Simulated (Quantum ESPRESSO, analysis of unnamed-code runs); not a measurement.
# Te_Si in Si (Fd-3m): configuration coordinates (+1/0) (Quantum ESPRESSO)

How strongly does a change of charge (+1/0) at Te_Si couple to the lattice of Si (Fd-3m)? Model: a cell of 64 host atoms with 1 Si taken out and 1 Te put in.

Calculated with Quantum ESPRESSO 7.5; Quantum ESPRESSO plane-wave DFT, PBE, GBRV 1.5 PBE potentials; two charge states of a defect supercell and the line between their minima.

This is a report of a sequence of runs, with most program output left out.

## 1. The structure

The cell holds 64 atoms: 63 Si and 1 Te. Cell: a = 10.936 Å, b = 10.936 Å, c = 10.936 Å, α = 90.0°, β = 90.0°, γ = 90.0°. It derives from Si. Nearest the centre at fractional (0.500, 0.500, 0.500): Te57 at 0.03 Å, Si16 at 2.33 Å, Si38 at 2.36 Å, Si61 at 2.38 Å, Si23 at 2.38 Å, Si59 at 3.85 Å, Si34 at 3.85 Å, Si44 at 3.86 Å. The cell carries charge +1.

The host's cell was relaxed beforehand at this level; the supercell's shortest repeat is 10.9 Å, and it is sampled at the zone centre.

## 2. Relaxation at charge +1

Each charge is relaxed from slightly displaced atoms, without symmetry and at a held total moment; a net charge is offset by a uniform background.

pw.in reads:

```
&CONTROL
  calculation = 'relax'
  prefix = 'pwscf'
  outdir = './tmp'
  pseudo_dir = './pseudo'
  tprnfor = .true.
  disk_io = 'low'
  nstep = 90
  forc_conv_thr = 0.00047
  etot_conv_thr = 0.0001
/
&SYSTEM
  ibrav = 0
  A = 10.93646894
  nat = 64
  ntyp = 2
  ecutwfc = 45
  ecutrho = 360
  nbnd = 137
  occupations = 'smearing'
  smearing = 'fd'
  degauss = 0.00073499
  nspin = 2
  starting_magnetization(1) = 0.125
  starting_magnetization(2) = 0.0833
  tot_magnetization = 1
  tot_charge = 1
  nosym = .true.
/
&ELECTRONS
  conv_thr = 6d-08
  electron_maxstep = 100
  mixing_beta = 0.3
/
&IONS
  ion_dynamics = 'bfgs'
/
ATOMIC_SPECIES
Si    28.0850 si_pbe_v1.uspp.F.UPF
Te   127.6000 te_pbe_v1.uspp.F.UPF
CELL_PARAMETERS alat
   0.9999999998    0.0000000000    0.0000000000
   0.0000000000    0.9999999998    0.0000000000
   0.0000000000    0.0000000000    0.9999999998
ATOMIC_POSITIONS alat
Si     0.0002825189    0.0001878339   -0.0010455434
Si     0.0001596233    0.2504178944    0.2504779129
Si     0.2499727768    0.0000400048    0.2494878382
Si     0.2508896013    0.2522243291   -0.0000177334
Si     0.1256013617    0.1261763656    0.1234276911
Si     0.1242253575    0.3734147312    0.3760410913
Si     0.3771023265    0.1268276143    0.3760060791
Si     0.3759599993    0.3767080594    0.1247724584
[... 52 atom lines left out ...]
Si     0.6241952047    0.6259210466    0.6261851791
Si     0.6223344288    0.8736738709    0.8773840946
Si     0.8725271281    0.6260416876    0.8753745512
Si     0.8749807338    0.8756988577    0.6253968495
K_POINTS gamma
```

On the command line:

```sh
$ OMP_NUM_THREADS=1 mpirun -n 4 pw.x -in pw.in > pw.out
```

It took 32 min on 4 MPI ranks of Arm Neoverse V1, shared host; peak memory 3.8 GiB; 2.1 h of CPU time.

Relaxation path:

```csv
step,energy less that of the first step (eV)
0,0.0000
1,-1.2357
2,-2.0229
3,-2.3575
4,-2.4133
5,-2.4467
6,-2.4608
7,-2.4674
8,-2.4702
9,-2.4715
10,-2.4724
11,-2.4731
12,-2.4736
13,-2.4740
14,-2.4742
15,-2.4745
16,-2.4747
17,-2.4748
```

The atoms that moved most (Å):

```csv
atom,dx,dy,dz,length
Si16,-0.199,-0.190,0.196,0.338
Si38,0.184,-0.183,-0.178,0.315
Si23,-0.188,0.195,-0.144,0.307
Si61,0.190,0.170,0.166,0.304
Si59,0.063,-0.027,0.036,0.078
Si34,-0.036,-0.044,-0.045,0.072
Si58,-0.030,0.063,-0.003,0.070
Si60,0.038,0.037,-0.044,0.068
```

Levels next to the filling edge at the end (bands from 1, the run's own zero):

```csv
spin,band,energy (eV),filled by count
up,125,4.958,yes
up,126,6.065,yes
up,127,6.066,yes
up,128,6.066,yes
up,129,6.244,yes
up,130,6.800,no
up,131,6.800,no
up,132,6.801,no
up,133,6.921,no
up,134,6.922,no
down,124,4.966,yes
down,125,4.967,yes
down,126,6.073,yes
down,127,6.073,yes
down,128,6.074,yes
down,129,6.421,no
down,130,6.817,no
down,131,6.817,no
down,132,6.818,no
down,133,6.937,no
```

First to last step the energy falls by 2.475 eV; the largest move, 0.34 Å, is that of Si16.

## 3. Relaxation at charge 0

The state with one electron more starts from the ideal cell with other random displacements.

pw.in reads:

```
&CONTROL
  calculation = 'relax'
  prefix = 'pwscf'
  outdir = './tmp'
  pseudo_dir = './pseudo'
  tprnfor = .true.
  disk_io = 'low'
  nstep = 90
  forc_conv_thr = 0.00047
  etot_conv_thr = 0.0001
/
&SYSTEM
  ibrav = 0
  A = 10.93646894
  nat = 64
  ntyp = 2
  ecutwfc = 45
  ecutrho = 360
  nbnd = 137
  occupations = 'smearing'
  smearing = 'fd'
  degauss = 0.00073499
  nosym = .true.
/
&ELECTRONS
  conv_thr = 6d-08
  electron_maxstep = 100
  mixing_beta = 0.5
/
&IONS
  ion_dynamics = 'bfgs'
/
ATOMIC_SPECIES
Si    28.0850 si_pbe_v1.uspp.F.UPF
Te   127.6000 te_pbe_v1.uspp.F.UPF
CELL_PARAMETERS alat
   0.9999999998    0.0000000000    0.0000000000
   0.0000000000    0.9999999998    0.0000000000
   0.0000000000    0.0000000000    0.9999999998
ATOMIC_POSITIONS alat
Si     0.0015793759    0.0006243123    0.0017057769
Si     0.0028809271    0.2497190268    0.2504083449
[... 13 atom lines left out ...]
Si     0.3746336515    0.3729542937    0.6245418364
[... 2 atom lines left out ...]
Si     0.2529317266    0.4987258575    0.2526511088
[... 3 atom lines left out ...]
Si     0.3731305408    0.6224536297    0.3727400665
[... 14 atom lines left out ...]
Si     0.6268032013    0.3758878800    0.3758004175
[... 18 atom lines left out ...]
Te     0.4978677940    0.5002720331    0.4987233012
[... 3 atom lines left out ...]
Si     0.6267395347    0.6260994394    0.6258317641
[... 2 atom lines left out ...]
Si     0.8752076119    0.8760988919    0.6280529743
K_POINTS gamma
```

Wall time 15 min (4 MPI ranks); peak memory 3.6 GiB.

The steps of the relaxation:

```csv
step,energy less that of the first step (eV)
0,0.0000
1,-1.1271
2,-1.9239
3,-2.3526
4,-2.4247
5,-2.4638
6,-2.4805
7,-2.4879
8,-2.4907
9,-2.4919
10,-2.4926
11,-2.4931
12,-2.4933
13,-2.4935
```

The atoms that moved most (Å):

```csv
atom,dx,dy,dz,length
Si23,-0.186,0.229,-0.182,0.346
Si38,0.185,-0.210,-0.203,0.346
Si16,-0.192,-0.185,0.204,0.336
Si61,0.186,0.188,0.192,0.327
Si19,-0.069,-0.006,-0.069,0.098
Si27,-0.043,0.052,0.052,0.085
Si59,0.027,-0.018,0.070,0.077
Si34,-0.008,-0.060,-0.032,0.069
```

Levels next to the filling edge at the end (bands from 1, the run's own zero):

```csv
spin,band,energy (eV),filled by count
both,125,4.957,yes
both,126,6.050,yes
both,127,6.051,yes
both,128,6.052,yes
both,129,6.290,yes
both,130,6.798,no
both,131,6.799,no
both,132,6.800,no
both,133,6.920,no
both,134,6.921,no
```

First to last step the energy falls by 2.493 eV; the largest move, 0.35 Å, is that of Si23 and 1 other atom alike.

## 4. Single points along the line

The straight line between the two minima reduces the change of structure to one coordinate; points past both ends test how harmonic the wells are.

R(λ) = R₀ + λ (R₁ − R₀), centre of mass held: λ = 0 is the minimum of charge 0, λ = 1 that of charge +1. One of the runs, charge +1 at λ = 0:

pw.in reads:

```
&CONTROL
  calculation = 'scf'
  prefix = 'pwscf'
  outdir = './tmp'
  pseudo_dir = './pseudo'
  tprnfor = .true.
  disk_io = 'low'
/
&SYSTEM
  ibrav = 0
  A = 10.93646894
  nat = 64
  ntyp = 2
  ecutwfc = 45
  ecutrho = 360
  nbnd = 137
  occupations = 'smearing'
  smearing = 'fd'
  degauss = 0.00073499
  nspin = 2
  starting_magnetization(1) = 0.125
  starting_magnetization(2) = 0.0833
  tot_magnetization = 1
  tot_charge = 1
  nosym = .true.
/
&ELECTRONS
  conv_thr = 6d-08
  electron_maxstep = 100
  mixing_beta = 0.3
  startingpot = 'file'
  startingwfc = 'file'
/
ATOMIC_SPECIES
Si    28.0850 si_pbe_v1.uspp.F.UPF
Te   127.6000 te_pbe_v1.uspp.F.UPF
CELL_PARAMETERS alat
   0.9999999998    0.0000000000    0.0000000000
   0.0000000000    0.9999999998    0.0000000000
   0.0000000000    0.0000000000    0.9999999998
ATOMIC_POSITIONS alat
Si     0.0003122451   -0.0002496777    0.0001359088
Si    -0.0002586409    0.2495794139    0.2500023535
[... 13 atom lines left out ...]
Si     0.3571157793    0.3560189512    0.6431822501
[... 6 atom lines left out ...]
Si     0.3561491700    0.6434150659    0.3561255202
[... 4 atom lines left out ...]
Si     0.2467686427    0.7528012657    0.5017523733
[... 9 atom lines left out ...]
Si     0.6436923681    0.3567005925    0.3572173993
[... 18 atom lines left out ...]
Te     0.4999282476    0.5001876458    0.4998906931
[... 3 atom lines left out ...]
Si     0.6437596871    0.6432947590    0.6433736402
[... 2 atom lines left out ...]
Si     0.8759526997    0.8752207258    0.6260770225
K_POINTS gamma
```

It took 2 min on 4 MPI ranks; peak memory 3.8 GiB; 7.9 min of CPU time.

Energies over each state's relaxed minimum (eV):

```csv
λ,Q (amu½ Å),charge +1,charge 0
-0.4,-0.198,0.0852,0.0076
0,0.000,0.0435,0.0000
0.5,0.247,0.0107,0.0096
1,0.495,0.0000,0.0411
1.4,0.693,0.0078,0.0824
```

The 8 points took 12 min together.

## 5. Configuration-coordinate diagram

Each curve is fitted by a parabola E = ½ Ω² Q² through its minimum; S = relaxation energy / ħΩ.

ΔQ = 0.495 amu½ Å, ΔR = 0.093 Å, modal mass 28.2 amu.

```csv
state,ħΩ (meV),relaxation energy (eV),S,largest miss (meV)
charge +1,38.5,0.043,1.13,0.8
charge 0,37.8,0.041,1.09,0.9
```

## 6. Outcome

* ΔQ: 0.49 amu½ Å
* relaxation energy of charge plus 1: 0.04 eV
* relaxation energy of charge 0: 0.04 eV
* Huang–Rhys factor of charge 0: 1.1

What this shows: The change of charge moves the atoms by ΔQ = 0.49 amu½ Å, and the cell's lattice takes up 0.04 eV (charge +1) and 0.04 eV (charge 0). From the minimum of charge 0 to that of charge +1 the largest moves are 0.03 to 0.04 Å, by 4 Si atoms, 2.7 Å from the defect's centre. These are differences at fixed charge from uncorrected cell energies; ions beyond the cell can't answer, so in an ionic host they are too small. No level is placed here, since that needs the host's edges and a correction. The runs told in this session's steps took 58 min of wall time together, on 4 MPI ranks. Limits: one start from small random displacements, which can miss a deeper distorted minimum; one cell of 64 atoms at the zone centre, images 10.9 Å apart; that one point can miss the host's band edges, so a level near an edge may be bound by the sampling alone; PBE makes the gap too small and tends to spread out bound carriers; no spin–orbit coupling, which matters for the heavy atoms here.

[Logs are printed without paths, hosts, clocks, repeated set-up lines and the standing remarks that a program may print on its own settings, such as how far it seeks lower states.]

[Hosts, paths, dates, database ids (printed as entryN), source tags and the programs' standing remarks are cut or masked in the printed files.]
